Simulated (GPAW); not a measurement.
# N K ELNES/XANES of wurtzite (AlN)₁₋ₓ(ScN)ₓ at x = 0 from DFT, part 2 of 3

Aim: the N K edge in wurtzite (AlN)₁₋ₓ(ScN)ₓ at x = 0, one member of a composition series.

GPAW 26.7.0; X-ray absorption from dipole matrix elements to empty bands, plane-wave PAW PBE.

So far. Step 3 (The field without a hole): The mesh shows a gap of 4.11 eV. The excited electron is kept all the same, so that all members of the series, with or without a gap, are treated alike.

## 5. Spectrum with XCH, N atom 2

The holes are 5.0 Å apart. In GPAW the data set carries the hole's charge, so charge=0 means a charged cell and charge=-1 a neutral one. The excited electron is kept in the cell, where it fills the lowest empty states and screens the hole. After the field has converged, empty bands are computed with the density fixed and the dipole matrix elements are summed.

The absorber has 3 Al at 1.89 Å and 1 Al at 1.90 Å (tetrahedral).

File xas.py:

```python
import numpy as np
from ase import Atoms
from ase.parallel import parprint, paropen
from gpaw import GPAW, PW, FermiDirac, Mixer, MixerDif, setup_paths
from gpaw.test import gen
setup_paths.insert(0, '.')
gen('N', name='fch1s', xcname='PBE', corehole=(1, 0, 1), write_xml=True)
from gpaw.mpi import world
world.barrier()

atoms = Atoms('AlNAlNAlNAlNAlNAlNAlNAlN',
    cell=[[6.224, 0, 0],
     [0, 5.390142, 0],
     [0, 0, 4.982]],
    scaled_positions=[[0, 0.9999669, 0.0009737],
     [0, 0.3331664, 0.1188775],
     [0, 0.3333383, 0.5009372],
     [0, 0.0000292, 0.6189926],
     [0.2499996, 0.4999702, 0.0009706],
     [0.2500186, 0.833165, 0.1188783],
     [0.2499996, 0.8333349, 0.500934],
     [0.2500187, 0.5000305, 0.6189935],
     [0.5, 0.9999765, 0.0009677],
     [0.5, 0.3331636, 0.1188783],
     [0.5, 0.3333287, 0.5009312],
     [0.5, 0.0000323, 0.6189929],
     [0.7500004, 0.4999702, 0.0009706],
     [0.7499814, 0.833165, 0.1188783],
     [0.7500004, 0.8333349, 0.500934],
     [0.7499813, 0.5000305, 0.6189935]],
    pbc=True)
atoms.calc = calc = GPAW(legacy_gpaw=True, mode=PW(500, force_complex_dtype=True), xc='PBE', setups={1: 'fch1s'},
    kpts={'size': (3, 3, 3), 'gamma': True}, occupations=FermiDirac(0.04),
    charge=-1, mixer=Mixer(0.1, 5, 50), maxiter=150,
    convergence={'density': 0.0001, 'eigenstates': 1e-6}, txt='scf.txt')
energy = atoms.get_potential_energy() + calc.get_reference_energy()
ef = calc.get_fermi_level()
out = dict(energy=energy, fermi=ef, forces=atoms.get_forces().tolist())
parprint(f'all-electron energy {energy:.4f} eV, Fermi level {ef:.4f} eV')
ev = np.array([[calc.get_eigenvalues(k, s) for k in range(len(calc.get_ibz_k_points()))] for s in range(calc.get_number_of_spins())])
out['homo'], out['lumo'], out['counts'] = ev[ev < ef].max(), ev[ev > ef].min(), sorted(set((ev < ef).sum((0, 2)).tolist()))
out['filled'] = (ev[:, 0] < ef).sum(1).tolist()

from ase.units import Ha
from gpaw.xas import dipole_matrix_elements
nb = int(calc.get_number_of_electrons() / 2) + 87
top, nb = nb, nb + 8 + nb // 12
nscf = calc.fixed_density(kpts={'size': (4, 4, 4), 'gamma': True}, nbands=nb,
    convergence={'bands': top, 'eigenstates': 5e-3}, maxiter=60, txt='nscf.txt')
cell = atoms.cell.array
ops = [cell.T @ U.T @ np.linalg.inv(cell.T) for U in nscf.wfs.kd.symmetry.op_scc]
filled = [32]  # bands filled in the ground state, by spin
E = np.arange(-6, 30, 0.1)
fwhm = np.interp(E, [4, 25], [0.9, 3.5])
Y, X, zero, highest = 0, 0, 1e9, 1e9
for spin in range(nscf.get_number_of_spins()):
    wfs = nscf.wfs
    mine = wfs.bd.get_slice()  # this rank's bands
    A = dipole_matrix_elements(wfs.setups[1])
    eps = np.zeros((wfs.kd.nibzkpts, nb))
    d = np.zeros((3, A.shape[1], wfs.kd.nibzkpts, nb), complex)
    for kpt in wfs.kpt_u:
        if kpt.s == spin and 1 in kpt.P_ani:
            eps[kpt.k, mine] = kpt.eps_n * Ha
            d[:, :, kpt.k, mine] = (kpt.weight * wfs.nspins / 2) ** 0.5 * np.inner(A, kpt.P_ani[1])
    world.sum(eps)
    world.sum(d)
    T = np.einsum('amkn,bmkn->abkn', d, d.conj()).real
    T = sum(np.einsum('ai,ijkn,bj->abkn', R, T, R) for R in ops) / len(ops)
    empty = np.ones_like(eps, bool) & (np.arange(nb) >= filled[spin])
    zero, highest = min(zero, eps[empty].min()), min(highest, eps[:, top - 1].min())
    lines = [(eps, T, empty)] if spin == 0 else lines + [(eps, T, empty)]
for eps, T, empty in lines:
    f = np.einsum('aakn->akn', T).reshape(3, -1)
    x = eps.ravel() - zero
    w = np.interp(x, E, fwhm) / 2.35482
    g = np.exp(-0.5 * ((E[:, None] - x) / w) ** 2) / (w * (2 * np.pi) ** 0.5)
    Y = Y + (f * empty.ravel()) @ g.T
    X = X + (f * ~empty.ravel()) @ g.T
out.update(E=E.round(2).tolist(), xas=Y.tolist(), xes=X.tolist(), zero=zero, valid=highest - zero, nk=len(eps), nb=nb)
for i in range(0, len(E), 10):
    parprint(f'{E[i]:7.2f}', *(f'{v:10.3e}' for v in Y[:, i]))
import json
with paropen('out.json', 'w') as f:
    json.dump(out, f)
```

Command:

```sh
$ OMP_NUM_THREADS=1 mpirun -n 4 gpaw python xas.py
```

Numbers of over 12 decimals in the logs are rounded to 6 here.

Log:

```text
Input parameters:
  charge: -1
  convergence: {density: 0.0001,
                eigenstates: 1e-06}
  kpts: {gamma: True,
         size: (3, 3, 3)}
  maxiter: 150
  mixer: {backend: pulay,
          beta: 0.1,
          method: separate,
          nmaxold: 5,
          weight: 50}
  mode: {ecut: 500.0,
         force_complex_dtype: True,
         name: pw}
  occupations: {fixmagmom: False,
                name: fermi-dirac,
                width: 0.04}
  setups: {1: fch1s}
  xc: PBE

Initialize ...

[... PAW data sets ...]

Reference energy: -64260.899534  # eV

Spin-paired calculation

[... convergence settings ...]
Symmetries present (total): 2
  [... symmetry matrices ...]

27 k-points: 3 x 3 x 3 Monkhorst-Pack grid
10 k-points in the irreducible part of the Brillouin zone
       k-points in crystal coordinates                weights
   0:     0.00000000    0.00000000    0.00000000          1/27
   1:     0.00000000    0.00000000    0.33333333          2/27
   2:     0.00000000    0.33333333   -0.33333333          2/27
   3:     0.00000000    0.33333333    0.00000000          2/27
   4:     0.00000000    0.33333333    0.33333333          2/27
   5:     0.33333333    0.00000000    0.00000000          2/27
   6:     0.33333333    0.00000000    0.33333333          4/27
   7:     0.33333333    0.33333333   -0.33333333          4/27
   8:     0.33333333    0.33333333    0.00000000          4/27
   9:     0.33333333    0.33333333    0.33333333          4/27

Wave functions: Plane wave expansion
  Cutoff energy: 500.000 eV
  Number of coefficients (min, max): 4214, 4279
  Pulay-stress correction: 0.000000 eV/Ang^3 (de/decut=0.000000)
  Using FFTW library
  Wavefunction extrapolation:
    Improved wavefunction reuse through dual PAW basis

Occupation numbers: Fermi-Dirac:
  width: 0.0400  # eV

Eigensolver
   Davidson(niter=2)

Densities:
  Coarse grid: 35*28*27 grid
  Fine grid: 70*56*54 grid
  Total Charge: 0.000000

Density mixing:
  Method: separate
  Backend: pulay
  Linear mixing parameter: 0.1
  old densities: 5
  Width of damping distribution: 1.1
  Damping of long wavelength oscillations: 50

[... Hamiltonian set-up ...]
Number of atoms: 16
Number of atomic orbitals: 64
Number of bands in calculation: 43
Number of valence electrons: 65
Bands to converge: occupied

... initialized

Initializing position-dependent things.

Density initialized from atomic densities
Creating initial wave functions:
  43 bands from LCAO basis set

Positions:
   0 Al     0.000000    5.389964    0.004851    ( 0.0000,  0.0000,  0.0000)
   1 N      0.000000    1.795814    0.592248    ( 0.0000,  0.0000,  0.0000)
   2 Al     0.000000    1.796741    2.495669    ( 0.0000,  0.0000,  0.0000)
   3 N      0.000000    0.000157    3.083821    ( 0.0000,  0.0000,  0.0000)
   4 Al     1.555998    2.694910    0.004836    ( 0.0000,  0.0000,  0.0000)
   5 N      1.556116    4.490878    0.592252    ( 0.0000,  0.0000,  0.0000)
   6 Al     1.555998    4.491793    2.495653    ( 0.0000,  0.0000,  0.0000)
[...]
13 N      4.667884    4.490878    0.592252    ( 0.0000,  0.0000,  0.0000)
  14 Al     4.668002    4.491793    2.495653    ( 0.0000,  0.0000,  0.0000)
  15 N      4.667884    2.695235    3.083826    ( 0.0000,  0.0000,  0.0000)

Unit cell:
           periodic     x           y           z      points  spacing
  1. axis:    yes    6.224000    0.000000    0.000000    35     0.1778
  2. axis:    yes    0.000000    5.390142    0.000000    28     0.1925
  3. axis:    yes    0.000000    0.000000    4.982000    27     0.1845

  Lengths:   6.224000   5.390142   4.982000
  Angles:   90.000000  90.000000  90.000000

Effective grid spacing dv^(1/3) = 0.1849

iter:   1  -143.748807
iter:   2  -136.074769   -1.11  -0.61
iter:   3  -127.024953   -0.48  -0.70
iter:   4  -127.051544   -2.14  -1.08
iter:   5  -127.167716   -2.21  -1.18
iter:   6  -127.155329   -1.88  -1.78
iter:   7  -127.072365   -2.47  -1.82
iter:   8  -127.072511   -3.63  -2.41
iter:   9  -127.072011c  -3.43  -2.57
iter:  10  -127.069992c  -4.12  -2.54
iter:  11  -127.070062c  -4.79  -3.13
iter:  12  -127.069940c  -5.11  -3.22
iter:  13  -127.069935c  -6.60c -3.41
iter:  14  -127.069926c  -6.22c -3.50
iter:  15  -127.069927c  -6.85c -4.01c

Converged after 15 iterations.

Dipole moment: (-0.000000, 4.270505, -7.121134) |e|*Ang

Energy contributions relative to reference atoms: (reference = -64260.899534)

Kinetic:       +127.757176
Potential:     -107.826743
External:        +0.000000
XC:            -146.384391
Entropy (-ST):   -0.011602
Local:           -0.610168
SIC:             +0.000000
--------------------------
Free energy:   -127.075728
Extrapolated:  -127.069927

Showing only first 2 kpts
 Kpt  Band  Eigenvalues  Occupancy
  0    30      5.97547    2.00000
  0    31      6.07284    2.00000
  0    32      9.84041    2.00000
  0    33     11.75879    0.00000

  1    30      5.82893    2.00000
  1    31      5.85530    2.00000
  1    32     10.82699    1.99989
[...]
Fermi level: 11.21793

No gap
No difference between direct/indirect transitions

Forces in eV/Ang:
  0 Al    0.00000   -1.18603   -0.50580
  1 N     0.00000   -0.08507    0.37270
  2 Al    0.00000    0.08378    1.11573
  3 N     0.00000    0.39399   -0.08778
  4 Al    1.04039    0.59723   -0.50880
  5 N    -0.35827    0.06067    0.08550
  6 Al    0.23219    0.03181    0.00806
[...]
13 N     0.35827    0.06067    0.08550
 14 Al   -0.23219    0.03181    0.00806
 15 N     0.34199   -0.17735   -0.01055
Scalar-relativistic atomic PBE calculation for N (Nitrogen, Z=7)
Core hole in 1s state (1s occupation: 1.0)
300 radial gridpoints.
|------------------------------------------------|
|------------------------------------------------|
[... the atom generator's iteration count ...]

Energy contributions:
-------------------------
Kinetic:      +38.893141
XC:            -4.740592
Potential:    -73.160590
-------------------------
Total:        -39.008042

state      eigenvalue         ekin         rmax
-----------------------------------------------
1s^1.0 :   -16.784323    23.680985        0.144
2s^2.0 :    -1.344151     3.188451        0.910
2p^3.0 :    -0.921356     2.945085        0.787
-----------------------------------------------
(units: Bohr and Hartree)

Generating PAW setup
Kinetic energy of the core from tauc = 23.696066
Cutoffs:
rc(s)=1.140
rc(p)=1.000
rc(d)=1.090
rc(vbar)=1.120
rc(comp)=1.090
rc(nct)=1.140

Kinetic energy of the core states: 23.680985
Charge: 1.0
Core electrons: 1.0
Valence electrons: 5.0
Pseudo-core charge: 0.003697
Shape function alpha=8.417
Pseudo-electron charge 4.916039
state    eigenvalue         norm
--------------------------------
2s(2) :    -1.344151     1.101188
*s    :    -0.344151
2p(3) :    -0.921356     0.903322
*p    :     0.078644
*d    :     0.000000
--------------------------------

Diagonalizing with gridspacing h=0.050

state   all-electron     PAW
-------------------------------
2s:      -1.344151    -1.345632
2p:      -0.921356    -0.925433
*d:                   -0.065555
*f:                   -0.013847
-------------------------------
all-electron energy -64387.9695 eV, Fermi level 11.2179 eV
[...]
27.00  9.135e-05  9.271e-05  9.374e-05
  28.00  9.928e-05  9.686e-05  9.174e-05
  29.00  9.406e-05  8.945e-05  8.039e-05
```

The job ended after 40 s (4 MPI ranks of AMD EPYC 9B45 (Zen 5), shared host; peak memory 0.38 GiB).

The N K spectrum, N atom 2, excited-electron core hole (neutral cell) (energy from the bottom of the conduction band, which holds the excited electron; intensity scaled to a mean of 1 over the first 20 eV; polarised curves are means over the symmetry-equivalent atoms):

```
E (eV)  isotropic  ε ⊥ c  ε ∥ c
  -2.0       0.00   0.00   0.00
  -1.5       0.00   0.00   0.00
  -1.0       0.00   0.00   0.00
  -0.5       0.00   0.00   0.00
   0.0       0.00   0.01   0.00
   0.5       0.04   0.05   0.03
   1.0       0.21   0.20   0.22
   1.5       0.78   0.73   0.90
   2.0       1.64   1.59   1.73
   2.5       1.91   1.87   1.99
   3.0       1.63   1.54   1.81
   3.5       1.38   1.37   1.39
   4.0       1.40   1.56   1.07
   4.5       1.86   2.14   1.30
   5.0       2.27   2.49   1.84
   5.5       2.01   2.03   1.98
   6.0       1.60   1.57   1.66
   6.5       1.60   1.46   1.87
   7.0       1.99   1.74   2.48
   7.5       2.04   1.82   2.48
   8.0       1.60   1.47   1.86
   8.5       1.11   1.11   1.12
   9.0       0.78   0.89   0.57
   9.5       0.62   0.76   0.34
  10.0       0.59   0.72   0.31
  10.5       0.64   0.75   0.40
  11.0       0.69   0.76   0.55
  11.5       0.68   0.68   0.67
  12.0       0.60   0.56   0.69
  12.5       0.50   0.44   0.61
  13.0       0.41   0.36   0.51
  13.5       0.38   0.35   0.46
  14.0       0.41   0.39   0.46
  14.5       0.46   0.45   0.48
  15.0       0.49   0.49   0.49
  15.5       0.51   0.50   0.51
  16.0       0.52   0.50   0.55
  16.5       0.57   0.53   0.63
  17.0       0.65   0.61   0.74
  17.5       0.76   0.73   0.84
  18.0       0.88   0.86   0.92
  18.5       0.98   0.99   0.96
  19.0       1.05   1.09   0.98
  19.5       1.10   1.15   0.99
  20.0       1.14   1.20   1.00
  20.5       1.16   1.24   1.01
  21.0       1.18   1.26   1.03
  21.5       1.17   1.24   1.04
  22.0       1.14   1.18   1.05
  22.5       1.08   1.09   1.05
  23.0       0.99   0.97   1.03
  23.5       0.90   0.85   0.99
  24.0       0.81   0.74   0.94
```

Main maxima below 23 eV (height): 2.4 eV (1.92), 5.0 eV (2.27), 7.3 eV (2.10), 11.2 eV (0.69) and 21.1 eV (1.18). A K edge sees empty p states on the absorber.

The total-energy difference is 407.25 eV. One term is added: -7.82 eV, since the hole is spin-paired here and a spin-polarised one costs that much less in the free atom (computed apart). The photon energy is then 399.43 eV. The functional leaves an error of a few eV in such absolute values.

## 6. Cell without a hole, the energy reference

The absorbing element, whose data set is made anew, changes for the next run, so it gets a reference energy of its own.

File scf.py:

```python
import numpy as np
from ase import Atoms
from ase.parallel import parprint, paropen
from gpaw import GPAW, PW, FermiDirac, Mixer, MixerDif, setup_paths
from gpaw.test import gen
setup_paths.insert(0, '.')
gen('Al', name='nch1s', xcname='PBE', corehole=(1, 0, 0), write_xml=True)
from gpaw.mpi import world
world.barrier()

atoms = Atoms('AlNAlNAlNAlNAlNAlNAlNAlN',
    cell=[[6.224, 0, 0],
     [0, 5.390142, 0],
     [0, 0, 4.982]],
    scaled_positions=[[0, 0.9999669, 0.0009737],
     [0, 0.3331664, 0.1188775],
     [0, 0.3333383, 0.5009372],
     [0, 0.0000292, 0.6189926],
     [0.2499996, 0.4999702, 0.0009706],
     [0.2500186, 0.833165, 0.1188783],
     [0.2499996, 0.8333349, 0.500934],
     [0.2500187, 0.5000305, 0.6189935],
     [0.5, 0.9999765, 0.0009677],
     [0.5, 0.3331636, 0.1188783],
     [0.5, 0.3333287, 0.5009312],
     [0.5, 0.0000323, 0.6189929],
     [0.7500004, 0.4999702, 0.0009706],
     [0.7499814, 0.833165, 0.1188783],
     [0.7500004, 0.8333349, 0.500934],
     [0.7499813, 0.5000305, 0.6189935]],
    pbc=True)
atoms.calc = calc = GPAW(legacy_gpaw=True, mode=PW(500, force_complex_dtype=True), xc='PBE', setups={0: 'nch1s'},
    kpts={'size': (3, 3, 3), 'gamma': True}, occupations=FermiDirac(0.02),
    charge=0, mixer=Mixer(0.1, 5, 50), maxiter=150,
    convergence={'density': 0.0001, 'eigenstates': 1e-6}, txt='scf.txt')
energy = atoms.get_potential_energy() + calc.get_reference_energy()
ef = calc.get_fermi_level()
out = dict(energy=energy, fermi=ef, forces=atoms.get_forces().tolist())
parprint(f'all-electron energy {energy:.4f} eV, Fermi level {ef:.4f} eV')
ev = np.array([[calc.get_eigenvalues(k, s) for k in range(len(calc.get_ibz_k_points()))] for s in range(calc.get_number_of_spins())])
out['homo'], out['lumo'], out['counts'] = ev[ev < ef].max(), ev[ev > ef].min(), sorted(set((ev < ef).sum((0, 2)).tolist()))
out['filled'] = (ev[:, 0] < ef).sum(1).tolist()
import json
with paropen('out.json', 'w') as f:
    json.dump(out, f)
```

Command:

```sh
$ OMP_NUM_THREADS=1 mpirun -n 4 gpaw python scf.py
```

Log:

```text
Input parameters:
  convergence: {density: 0.0001,
                eigenstates: 1e-06}
  kpts: {gamma: True,
         size: (3, 3, 3)}
  maxiter: 150
  mixer: {backend: pulay,
          beta: 0.1,
          method: separate,
          nmaxold: 5,
          weight: 50}
  mode: {ecut: 500.0,
         force_complex_dtype: True,
         name: pw}
  occupations: {fixmagmom: False,
                name: fermi-dirac,
[...]
--------------------------------
3s(2) :    -0.284901     1.047805
*s    :     0.715099
3p(1) :    -0.099662     0.998886
*p    :     0.900338
*d    :     0.000000
--------------------------------

Diagonalizing with gridspacing h=0.050

state   all-electron     PAW
-------------------------------
3s:      -0.284901    -0.284982
3p:      -0.099662    -0.099717
*d:                    0.026616
*f:                    0.063447
-------------------------------
all-electron energy -64795.2219 eV, Fermi level 7.0111 eV
[key lines of the parts left out:]
Converged after 13 iterations.
Dipole moment: (-0.000000, 4.390632, -6.847451) |e|*Ang
Free energy:   -114.063580
Fermi level: 7.01108
```

Elapsed: 7.9 s, on 4 MPI ranks; peak memory 0.23 GiB.

Reference energy: -64795.222 eV with the cores included.

(Part 2 of 3 ends here.)

[Banner, clock and machine lines of the logs are left out without a mark of their own.]

[Logs are printed without paths, hosts, clocks, repeated set-up lines and the standing remarks that a program may print on its own settings, such as how far it seeks lower states.]

[Hosts, paths, dates, database ids (printed as entryN), source tags and the programs' standing remarks are cut or masked in the printed files.]

[Lists of maxima count a maximum above −3 eV only where it reaches 4 % of the highest in the window and stands out from its surroundings by 2 % of it (1.5 % where it reaches 55 %); shoulders and weaker maxima are passed over, and of the rest the first, up to two pre-edge ones and the few strongest are named.]
